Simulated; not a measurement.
**WTe2/WTe2 (bilayer of trigonal-prismatic sheets, stacked parallel): band gap by G0W0 on PBE**

Wanted: the gap of WTe2/WTe2 (bilayer of trigonal-prismatic sheets, stacked parallel) with a many-body correction, and the time that it takes.

Main program and level: unnamed code; PBE, then G0W0 on it, plane waves, PAW.

## Step 1: Set-up

The cell holds 6 atoms: 2 W and 4 Te. Cell: a = 3.550 Å, b = 3.550 Å, c = 48.300 Å, α = 90.0°, β = 90.0°, γ = 120.0°. Regions: layer 1 (WTe2), 3 atoms (1 W and 2 Te); layer 2 (WTe2), 3 atoms (1 W and 2 Te). Vacuum lies along c.

As a file:

```cif
data_structure
_symmetry_space_group_name_H-M 'P 1'
_symmetry_Int_Tables_number 1
_cell_length_a 3.5500
_cell_length_b 3.5500
_cell_length_c 48.3000
_cell_angle_alpha 90.000
_cell_angle_beta 90.000
_cell_angle_gamma 120.000
_cell_volume 527.15
loop_
_atom_site_label
_atom_site_type_symbol
_atom_site_fract_x
_atom_site_fract_y
_atom_site_fract_z
_atom_site_occupancy
W1 W 0.33333 0.66667 0.42836 1
Te2 Te 0.66667 0.33333 0.46584 1
Te3 Te 0.66667 0.33333 0.39089 1
W4 W 0.00000 0.00000 0.57164 1
Te5 Te 0.33333 0.66667 0.60911 1
Te6 Te 0.33333 0.66667 0.53416 1
```

The start is a generated structure, not a measured one. At the settings of the band run the largest force is still 0.16 eV/Å. Spin-orbit coupling is left out unless a step names it. The Coulomb interaction is cut off across the vacuum.

## Step 2: Relaxing the structure

The structure is relaxed first.

This step: DFT, PBE-D3(BJ), plane waves, PAW; PAW set soft_1.

Contents of input.yaml:

```yaml
crystal:
  lattice:
    - [3.55, 0.0, 0.0]
    - [-1.775, 3.0743901834, 0.0]
    - [0.0, 0.0, 48.3]
  atoms:
    - { symbol: W, position: [0.3333333333, 0.6666666667, 0.4283643893] }
    - { symbol: Te, position: [0.6666666667, 0.3333333333, 0.4658385093] }
    - { symbol: Te, position: [0.6666666667, 0.3333333333, 0.3908902692] }
    - { symbol: W, position: [0.0, 0.0, 0.5716356107] }
    - { symbol: Te, position: [0.3333333333, 0.6666666667, 0.6091097308] }
    - { symbol: Te, position: [0.3333333333, 0.6666666667, 0.5341614907] }
  periodic: [true, true, false]
kpoints:
  mp_grid: { grid: [9, 9, 1] }
hamiltonian:
  xc: pbe
  dispersion: d3bj
  pseudopotentials: { kind: paw, paw: { folder: soft_1 } }
scf:
  occupations: { method: fermi_dirac, width: 0.02 }
relax:
  f_tol: 0.01
  max_steps: 100
  cell: {}
output:
  write_density: true
  write_potential: true
  elf: true
  volumetric_format: npy
```

Run with:

```
$ dft run input.yaml --threads 8 --pin off --max-ram 17510MiB --backend cpu --events-out ev --progress --plain --runs-dir out
```

Numbers of over 12 decimals in the logs are rounded to 6 here.

Output:

```text
Engine: dft, x86_64-unknown-linux-gnu
Pseudopotentials: kind: paw
Pseudopotential: W, paw, valence charge 14, recommended cutoff 420 eV (normal), soft_1/W.paw
Pseudopotential: Te, paw, valence charge 16, recommended cutoff 420 eV (normal), soft_1/Te.paw
Functional definition: PBE
  parameter kappa = 0.804
  parameter beta = 0.066725
  exchange = pbe_x(kappa = kappa, mu = beta*pi^2/3)
  correlation = pbe_c(beta = beta)
Crystal: 6 atoms, lattice volume = 527.150 Å³
Basis set: ecut = 420 eV, 10187 PW (Γ), exchange–correlation on 48×48×648 points (8 copies of the dense FFT grid, shifted against one another)
Bands: 56, of which v1, the nominal top of the filled ones, is band 46 counted from 1 (45 counted from 0)
Symmetry: 6 space group operations
Space group: P3m1 (ITA 156), of the structure as read, at distance tolerance 8.1e-5 Å
k-points: 12 of 81 (time reversal used)
Non-local potential: W, projectors of the file, l = 0: 3, l = 1: 2, l = 2: 2, l = 3: 1
Non-local potential: Te, projectors of the file, l = 0: 2, l = 1: 2, l = 2: 2, l = 3: 1
PAW form: soft (Blöchl's): semilocal exchange-correlation on the pseudo side does not see the compensation charge
PAW one-centre angular grid: W, 590 points (default); XC on 64 Gauss nodes
PAW one-centre angular grid: Te, 590 points (default); XC on 64 Gauss nodes
Initial density: superposition of atomic densities (neutral atoms: chi_scale 0, normalization atom)
Initial wavefunctions: pseudopotential atomic-orbital guess
Functional: x = pbe(κ = 0.804, μ = 0.219515), c = pbe(β = 0.066725)
SCF iter   1: F=—  HF=-48695.825825 eV  |F-HF|=—  |Δ(HF+E_count)|=         —  Δρ=1.56e-2  dr2=4.15e0  ethr=3.10e-3  ⟨swp⟩=17.2  Hψ=4542  notcnv=0
preconditioner: auto → Resta (q_TF=auto, 2.040 Å⁻¹)  ε∞=2.6  [insulator: Δε(μ)=0.668 eV  Ē_g=7.637 eV  σ=0.020 eV  W_gap=1.00  n_scr=30 (ndim 8)  ℏωp=9.7 eV  f_vac=0.696  D(μ)=0.00/eV (n_scr^D=0)  ε∞_Penn≈2.6  vacuum switching on, ρ_ref=4.2e-3 e/Å³]
SCF iter   2: F=—  HF=-48695.395729 eV  |F-HF|=—  |Δ(HF+E_count)|=   4.30e-1  Δρ=1.32e-2  dr2=2.00e0  ethr=3.10e-3  ⟨swp⟩=3.9  Hψ=1248  notcnv=0  defer=44
SCF iter   3: F=—  HF=-48695.157506 eV  |F-HF|=—  |Δ(HF+E_count)|=   2.38e-1  Δρ=5.64e-3  dr2=3.64e-1  ethr=2.17e-3  ⟨swp⟩=3.7  Hψ=1103  notcnv=0  defer=44
SCF iter   4: F=—  HF=-48695.110154 eV  |F-HF|=—  |Δ(HF+E_count)|=   4.74e-2  Δρ=2.22e-3  dr2=4.55e-2  ethr=3.95e-4  ⟨swp⟩=2.8  Hψ=1092  notcnv=0  defer=46
SCF iter   5: F=—  HF=-48695.110706 eV  |F-HF|=—  |Δ(HF+E_count)|=   5.52e-4  Δρ=9.44e-4  dr2=5.11e-2  ethr=4.94e-5  ⟨swp⟩=4.5  Hψ=1302  notcnv=0  defer=46
SCF iter   6: F=—  HF=-48695.107336 eV  |F-HF|=—  |Δ(HF+E_count)|=   3.37e-3  Δρ=4.16e-4  dr2=5.94e-4  ethr=4.94e-5  ⟨swp⟩=3.4  Hψ=947  notcnv=0  defer=46
SCF iter   7: F=—  HF=-48695.107687 eV  |F-HF|=—  |Δ(HF+E_count)|=   3.51e-4  Δρ=2.10e-4  dr2=3.64e-3  ethr=6.45e-7  ⟨swp⟩=4.0  Hψ=1658  notcnv=0  defer=46
SCF iter   8: F=—  HF=-48695.107457 eV  |F-HF|=—  |Δ(HF+E_count)|=   2.30e-4  Δρ=7.73e-5  dr2=1.35e-4  ethr=6.45e-7  ⟨swp⟩=3.0  Hψ=1014  notcnv=0  defer=46
SCF iter   9: F=—  HF=-48695.107451 eV  |F-HF|=—  |Δ(HF+E_count)|=   5.83e-6  Δρ=3.24e-5  dr2=2.08e-5  ethr=1.47e-7  ⟨swp⟩=3.2  Hψ=1012  notcnv=0  defer=46
SCF iter  10: F=—  HF=-48695.107653 eV  |F-HF|=—  |Δ(HF+E_count)|=   2.02e-4  Δρ=2.97e-5  dr2=2.15e-5  ethr=2.26e-8  ⟨swp⟩=3.3  Hψ=1229  notcnv=0  defer=46
SCF iter  11: F=—  HF=-48695.107652 eV  |F-HF|=—  |Δ(HF+E_count)|=   1.01e-6  Δρ=5.97e-6  dr2=3.00e-7  ethr=2.26e-8  ⟨swp⟩=3.0  Hψ=960  notcnv=0  defer=46
SCF iter  12: F=—  HF=-48695.107652 eV  |F-HF|=—  |Δ(HF+E_count)|=   1.45e-7  Δρ=5.09e-6  dr2=5.38e-7  ethr=1.09e-10  ⟨swp⟩=16.2  Hψ=6573  notcnv=0
SCF iter  13: F=-48695.107652 eV  HF=-48695.107652 eV  |F-HF|=2.13e-8  |Δ(HF+E_count)|=   5.16e-8  Δρ=1.23e-6  dr2=3.08e-8  ethr=1.09e-10  ⟨swp⟩=12.5  Hψ=6174  notcnv=0
SCF 1 converged in 13 iterations: F = -48695.107652 eV  dr2 = 3.08e-8
  greatest PAW one-centre occupation: 0.999 electrons in one spin orbital (limit 2), on the W atom at site 0 (counted from 0), in its partial waves of l = 0
relax step   1: F+E_penalty+E_count = -48695.10765179 eV  Δ(F+E_penalty+E_count) = +0.000e0 eV  max|allowed force component| = 5.532e-2 eV/Å  Δτ_max = 0.0000 Å  P = -2.666 N/m  Ω = 527.150 Å³  fix = [c, alpha, beta]  reactions: c -0.000 N/m  (13 SCF iters, dr2 threshold 1.00e-7 eV, accepted)
[...]
relax step   2: F+E_penalty+E_count = -48695.09234833 eV  Δ(F+E_penalty+E_count) = +1.530e-2 eV  max|allowed force component| = 2.190e-1 eV/Å  Δτ_max = 0.1380 Å  P = +2.464 N/m  Ω = 504.842 Å³  energy of the carried Pulay correction = +1.683e-3 eV  fix = [c, alpha, beta]  (11 SCF iters, dr2 threshold 6.00e-7 eV, rejected (line search))
[...]
relax step   3: F+E_penalty+E_count = -48695.11562534 eV  Δ(F+E_penalty+E_count) = -7.974e-3 eV  max|allowed force component| = 3.242e-1 eV/Å  Δτ_max = 0.0660 Å  P = +1.697 N/m  Ω = 510.932 Å³  energy of the carried Pulay correction = +1.214e-3 eV  fix = [c, alpha, beta]  reactions: c +0.000 N/m  (14 SCF iters, accepted)
[...]
relax step   4: F+E_penalty+E_count = -48695.12863503 eV  Δ(F+E_penalty+E_count) = -1.301e-2 eV  max|allowed force component| = 3.045e-2 eV/Å  Δτ_max = 0.0619 Å  P = -0.018 N/m  Ω = 514.547 Å³  energy of the carried Pulay correction = +9.387e-4 eV  fix = [c, alpha, beta]  reactions: c -0.000 N/m  (8 SCF iters, dr2 threshold 6.00e-7 eV, accepted)
[...]
relax step   5: F+E_penalty+E_count = -48695.12896230 eV  Δ(F+E_penalty+E_count) = -3.273e-4 eV  max|allowed force component| = 3.974e-3 eV/Å  Δτ_max = 0.0270 Å  P = +0.023 N/m  Ω = 515.115 Å³  energy of the carried Pulay correction = +8.957e-4 eV  fix = [c, alpha, beta]  reactions: c +0.000 N/m  (10 SCF iters, dr2 threshold 5.80e-8 eV, accepted)
[...]
relax step   6: F+E_penalty+E_count = -48695.12806727 eV  Δ(F+E_penalty+E_count) = +8.950e-4 eV  max|allowed force component| = 3.959e-3 eV/Å  Δτ_max = 0.0000 Å  P = +0.020 N/m  Ω = 515.115 Å³  fix = [c, alpha, beta]  reactions: c +0.000 N/m  stress off target by 2.03e-2 N/m on what of the cell is left free  SCF on the basis re-selected at this cell (its energy is not comparable with the rows above)  (8 SCF iters)
basis re-selected at this cell: Δ(F+E_penalty+E_count) = +8.950e-4 eV, ΔP = -0.002 N/m vs the last step (what re-selecting the basis moved, of the pressure what is left beyond the Pulay correction that the steps carried, after the strain that the cell walked since its last selection, with what the two solves' SCF thresholds leave and, on support functions, any second-order correction that the steps lacked; it is no m [...]
WARN: The output density's exchange-correlation potential varies sharply where the density is thin. Do not read a vacuum level from v_tot or v_xc, or from such a field of the output density. On a cell that repeats whose density bears no net charge and no dipole along the vacuum's axis use v_es (v_loc + v_h of the components); under efield.dipole_correction with no amplitude use v_es + v_field, which holds any externa [...]
SCF converged after 8 iterations
Free energy (F): -48695.128067 eV
Harris-Foulkes:  -48695.128067 eV  (|F-HF|=1.40e-9)
Internal energy: -48695.128067 eV  (E = F + TS)
E sigma→0 (E₀):  -48695.128067 eV
Fermi energy:    -4.049942 eV
--- Per-component energies (eV) ---
  E_band       = -2811.706481
  E_kinetic    = 1536.802137
  E_local      = -560615.244497  (includes V_loc(G=0)·N_el)
  E_nonlocal   = 216.543399
  E_hartree    = 279417.713030
  E_xc         = -1025.138872
  E_vxc        = -870.677437  (∫ρ·V_xc dr)
  E_paw        = -35844.356558  (= ΣΔE_a)
  E_vpaw       = -1914.557006  (= ΣTr[D̂ρ^β])
  E_aug_tail   = 0.000644  (compensation charges beyond the density's cutoff)
  E_ewald      = 267621.333834
  E_disp       = -2.781184  (pairwise vdW)
  E_smearing   = -0.000000  (= −TS)
  E_closure    = -0.000000  (closes the sum)
  Σ components = -48695.128067   (vs F -48695.128067, Δ=0.00e0)
--- Forces (eV/Å), atoms counted from 1 ---
  atom   1  W      0.00000000     0.00000000    -0.00395879
  atom   2  Te    -0.00000000    -0.00000000     0.00005189
  atom   3  Te     0.00000000    -0.00000000    -0.00288452
  atom   4  W      0.00000000     0.00000000     0.00004564
  atom   5  Te    -0.00000000    -0.00000000     0.00329142
  atom   6  Te     0.00000000    -0.00000000     0.00345455
  max |Σ_I F_I| component: 1.77e-7 eV/Å
--- 2D stress c σ (N/m, compression-positive) ---
        0.020287       0.000000       0.000000
        0.000000       0.020287      -0.000000
        0.000000      -0.000000       0.000000
  P = ½ c Tr σ = 0.0203 N/m
--- Band table (eV; the first three rows and the last of 12) ---
  k-point 0: bands = [... 42 lower, -5.4622, -5.4622, -5.4340, -4.6073, -1.5843 (-1.5842°), -1.5843 (-1.5842°), -1.4356 (-1.4356°), -1.4356 (-1.4356°), ... 6 higher]
  k-point 1: bands = [... 42 lower, -5.6651, -5.4882, -5.3812, -4.7279, -2.1488, -2.0777, -2.0137, -1.8841, ... 6 higher]
  k-point 2: bands = [... 42 lower, -5.8292, -5.7685, -5.5631, -5.3182, -3.1008, -2.7660, -2.3460, -2.3159, ... 6 higher]
  k-point 11: bands = [... 42 lower, -6.7133, -6.5801, -4.7030, -4.5995, -3.4910, -3.4209, -2.7852, -2.6632, ... 6 higher]
  ° read free of the cell's end (the report's vacuum.weakly_bound_levels)
--- Relaxed structure (5 steps of the walk, 4 accepted, 1 SCFs on fresh bases) ---
  F+E_penalty+E_count = -48695.12806727 eV   max|allowed force component| = 3.959e-3 eV/Å   (the final SCF, on the basis selected at the relaxed cell)
  cell:  # Å, volume = 515.1145 Å³
    - [3.509240, 0.0, 0]
    - [-1.754620, 3.039091, 0]
    - [0, 0, 48.3]
  atoms:
    - { symbol: W, position: [0.333333, 0.666667, 0.428632] }
    - { symbol: Te, position: [0.666667, 0.333333, 0.466387] }
    - { symbol: Te, position: [0.666667, 0.333333, 0.390912] }
    - { symbol: W, position: [-1.881296680804257e-17, -2.467162276908891e-17, 0.571329] }
    - { symbol: Te, position: [0.333333, 0.666667, 0.609091] }
    - { symbol: Te, position: [0.333333, 0.666667, 0.533650] }
```

Run time: 46 s. Hardware: 8 threads of Intel Xeon at 2.80GHz (Skylake/Cascade Lake), shared host; peak memory 1.5 GiB.

Step by step:

| step | energy less that of the first step (eV) | largest force component (eV/Å) | volume (Å³) |
| --- | --- | --- | --- |
| 1 | 0.0000 | 0.0553 | 527.15 |
| 2 | 0.0153 | 0.2190 | 504.84 |
| 3 | -0.0080 | 0.3242 | 510.93 |
| 4 | -0.0210 | 0.0305 | 514.55 |
| 5 | -0.0213 | 0.0040 | 515.11 |
| 6* | -0.0204 | 0.0040 | 515.11 |

Relaxation steps marked * repeat the geometry before them on a plane-wave basis chosen anew for their cell, so energy and pressure can jump there. Relaxation step 2 was tried and not accepted.

The run keeps the 6 symmetry operations that it works with, so distortions that break them were not tested.

```
cell as run  before  after  change
      a (Å)   3.550  3.509  -1.1 %
      b (Å)   3.550  3.509  -1.1 %
```

The atoms that moved most (Å, along periodic axes as changes of fractional coordinates times the final cell, across vacuum about the mean position):

```
atom     dx     dy      dz  length
 Te2  0.000  0.000   0.027   0.027
 Te6  0.000  0.000  -0.025   0.025
  W4  0.000  0.000  -0.015   0.015
  W1  0.000  0.000   0.013   0.013
```

The relaxed structure:

```xyz
6
Lattice="3.5092 0.0000 0.0000 -1.7546 3.0391 0.0000 0.0000 0.0000 48.3000" Properties=species:S:1:pos:R:3
W     0.0000    2.0261   20.7029
Te    1.7546    1.0130   22.5265
Te    1.7546    1.0130   18.8810
W     0.0000    0.0000   27.5952
Te    0.0000    2.0261   29.4191
Te    0.0000    2.0261   25.7753
```

The program's warnings for this run: relaxed geometry near dispersion switch; xc potential rough in thin density.

## Step 3: Bands along the symmetry lines

Levels along a band path and on the mesh show where this functional puts the band edges.

This step: DFT, PBE, plane waves, PAW; PAW set soft_1.

The cell differs from the one that the last finished run ended in (c 48.300 → 44.300 Å).

Contents of input.yaml:

```yaml
crystal:
  lattice:
    - [3.5092395537, 0.0, 0.0]
    - [-1.7546197768, 3.0390906015, 0.0]
    - [0.0, 0.0, 44.3]
  atoms:
    - { symbol: W, position: [0.3333333333, 0.6666666667, 0.4221862876] }
    - { symbol: Te, position: [0.6666666667, 0.3333333333, 0.4633510253] }
    - { symbol: Te, position: [0.6666666667, 0.3333333333, 0.3810605692] }
    - { symbol: W, position: [0.0, 0.0, 0.5777675803] }
    - { symbol: Te, position: [0.3333333333, 0.6666666667, 0.6189394308] }
    - { symbol: Te, position: [0.3333333333, 0.6666666667, 0.536686501] }
  periodic: [true, true, false]
kpoints:
  mp_grid: { grid: [6, 6, 1] }
  band_path:
    path:
      - [0, 0, 0]
      - [0.5, 0, 0]
      - [0.3333333333333, 0.3333333333333, 0]
      - [0, 0, 0]
    npoints: 10
hamiltonian:
  xc: pbe
  pseudopotentials: { kind: paw, paw: { folder: soft_1 } }
scf:
  occupations: { method: fermi_dirac, width: 0.02 }
  n_extra_bands: 6
output:
  eigenvalues: true
  forces: true
  stress: true
  write_density: true
  write_potential: true
  elf: true
  volumetric_format: npy
```

Output:

```text
[...]
Crystal: 6 atoms, lattice volume = 472.455 Å³
Basis set: ecut = 420 eV, 9179 PW (Γ), exchange–correlation on 48×48×600 points (8 copies of the dense FFT grid, shifted against one another)
Bands: 52, of which v1, the nominal top of the filled ones, is band 46 counted from 1 (45 counted from 0)
Symmetry: 6 space group operations
[...]
k-points: 7 of 36 (time reversal used)
[...]
SCF iter   1: F=—  HF=-48693.133921 eV  |F-HF|=—  |Δ(HF+E_count)|=         —  Δρ=1.67e-2  dr2=4.71e0  ethr=3.10e-3  ⟨swp⟩=14.1  Hψ=2242  notcnv=0
[...]
SCF iter  13: F=-48692.342280 eV  HF=-48692.342280 eV  |F-HF|=5.84e-8  |Δ(HF+E_count)|=   2.33e-8  Δρ=1.95e-6  dr2=7.02e-8  ethr=1.09e-10  ⟨swp⟩=28.1  Hψ=3885  notcnv=0
SCF 1 converged in 13 iterations: F = -48692.342280 eV  dr2 = 7.02e-8
[...]
NSCF: frozen V_eff on 31 k-points
SCF converged after 13 iterations
Free energy (F): -48692.342280 eV
[...]
Internal energy: -48692.342280 eV  (E = F + TS)
E sigma→0 (E₀):  -48692.342280 eV
Fermi energy:    -4.046577 eV
[...]
--- Forces (eV/Å), atoms counted from 1 ---
  atom   1  W      0.00000000    -0.00000000    -0.06972695
  atom   2  Te    -0.00000000     0.00000000    -0.01213919
  atom   3  Te    -0.00000000     0.00000000    -0.15590744
  atom   4  W      0.00000000    -0.00000000     0.06697634
  atom   5  Te     0.00000000     0.00000000     0.15810155
  atom   6  Te     0.00000000     0.00000000     0.01270864
  max |Σ_I F_I| component: 1.30e-5 eV/Å
--- 2D stress c σ (N/m, compression-positive) ---
        4.266742       0.000000       0.000000
        0.000000       4.266742       0.000000
        0.000000       0.000000       0.000000
  P = ½ c Tr σ = 4.2667 N/m
--- Band table (eV; the first three rows and the last of 7) ---
  k-point 0: bands = [... 42 lower, -5.4621, -5.4621, -5.4344, -4.6080, -1.5843 (-1.5843°), -1.5843 (-1.5843°), -1.4354, -1.4354, ... 2 higher]
  k-point 1: bands = [... 42 lower, -5.8926, -5.5835, -5.4308, -4.9814, -2.7124, -2.4852, -2.2836, -2.0681, ... 2 higher]
  k-point 2: bands = [... 42 lower, -5.9078, -5.7536, -5.4751, -5.3491, -3.1700, -2.8245, -2.7647, -2.6090, ... 2 higher]
  k-point 6: bands = [... 42 lower, -6.7134, -6.5798, -4.7013, -4.5975, -3.4910, -3.4208, -2.7852, -2.6626, ... 2 higher]
  ° read free of the cell's end (the report's vacuum.weakly_bound_levels)
```

Run time: 9 s. Hardware: 8 threads; peak memory 1.6 GiB; 61 s of CPU time.

The column dr2 measures how far the density is from self-consistency, as an energy; F and HF (Harris–Foulkes) agree once it is small.

This step gave:

- filled bands: 46
- gap: 1.044 eV
- valence top at: K
- conduction bottom at: k = (0.200, 0.200, 0.000)
- least direct gap: 1.106 eV
- cell height: 44.3 Å
- thickness between outer atoms: 10.54 Å
- ionisation potential (top face): 4.638 eV
- electron affinity (top face): 3.594 eV

Over mesh and path the gap is 1.044 eV, from k = (0.333, 0.333, 0.000) to k = (0.200, 0.200, 0.000). The least direct gap found is 1.106 eV, at k = (0.333, 0.333, 0.000). On the 6×6×1 mesh alone the same run gives 1.106 eV, so that mesh misses an edge of PBE: 1.106 − 1.044 = +0.062 eV.

The electronic bands at the labelled points (eV, zero at the top of the highest nominally filled band):

```csv
point,band 43,band 44,band 45,band 46,band 47,band 48,band 49,band 50
Γ,-0.86,-0.86,-0.84,-0.01,3.01,3.01,3.16,3.16
halfway,-1.20,-1.11,-1.06,-0.88,1.40,1.76,2.11,2.32
M,-1.15,-1.02,-0.62,-0.42,1.76,1.83,1.95,2.15
halfway,-2.07,-1.83,-0.43,-0.29,1.59,1.66,2.21,2.32
K,-2.12,-1.98,-0.10,0.00,1.11,1.18,1.81,1.93
halfway,-1.29,-1.03,-0.68,-0.64,1.14,1.44,1.92,1.96
Γ,-0.86,-0.86,-0.84,-0.01,3.01,3.01,3.16,3.16
```

Valence density in the ca plane at fractional y = 0.667, with atoms of W and Te within 0.2 Å of it. It is the smooth field of the valence electrons, not physical close to the nuclei.

Values in units of 1e0 e/Å³, 5 rows by 16 columns, each cell a mean:
```
0.0 0.0 0.0 0.0 0.0 0.0 0.3 0.4 0.2 0.2 0.4 0.3 0.1 0.1 0.2 0.4
0.0 0.0 0.0 0.0 0.0 0.0 0.2 0.4 0.4 0.4 0.4 0.2 0.1 0.3 0.4 0.3
0.0 0.0 0.0 0.0 0.0 0.0 0.1 0.2 2.4 2.7 0.3 0.1 0.1 2.4 4.3 0.3
0.0 0.0 0.0 0.0 0.0 0.0 0.1 0.2 3.3 3.7 0.3 0.1 0.1 4.2 7.6 0.3
0.0 0.0 0.0 0.0 0.0 0.0 0.1 0.3 0.8 0.9 0.3 0.2 0.1 0.6 0.9 0.3
```
Columns run along c (16.0 Å, from fractional 0.22 to 0.58 of the cell), rows up along a (3.5 Å). Atoms in or near the plane, at fractional coordinates: W at (0.42, 0.33), Te at (0.54, 0.33).

Electrostatic potential energy in the ca plane at fractional y = 0.667, with atoms of W and Te within 0.2 Å of it. With pseudopotentials it is smooth inside the atoms' cores, unlike the true potential.

Ten even steps from '0' (-41 eV) to '9' (0 eV), each cell a mean:
```
99999999999999999876678888887667899999888876
99999999999999999875578999987557899999999875
99999999999999999877788888887778999998888877
99999999999999999988887533578888999974225788
99999999999999999999984000168999999841531589
99999999999999999999972000048999999724992389
99999999999999999999983000048999999833971489
99999999999999999999886200378899999861112788
99999999999999999987788766788788999987567887
```
Columns run along c (16.0 Å, from fractional 0.22 to 0.58 of the cell; values clipped at the 3rd and 97th percentile), rows up along a (3.5 Å). Atoms in or near the plane, at fractional coordinates: W at (0.42, 0.33), Te at (0.54, 0.33).

[end of part 1 of 2]

[Paths, hosts, dates, memory and timing lines, banners, echoed tables and standing remarks are left out of the program output.]

[Logs are printed without paths, hosts, clocks, repeated set-up lines and the standing remarks that a program may print on its own settings, such as how far it seeks lower states.]

[Runs of the session that timed out or met a known fault of the program may be left out.]

[Cells called generated may have been cut or substituted from an entry of the Crystallography Open Database or the Materials Project.]

[Hosts, paths, dates, database ids (printed as entryN), source tags and the programs' standing remarks are cut or masked in the printed files.]
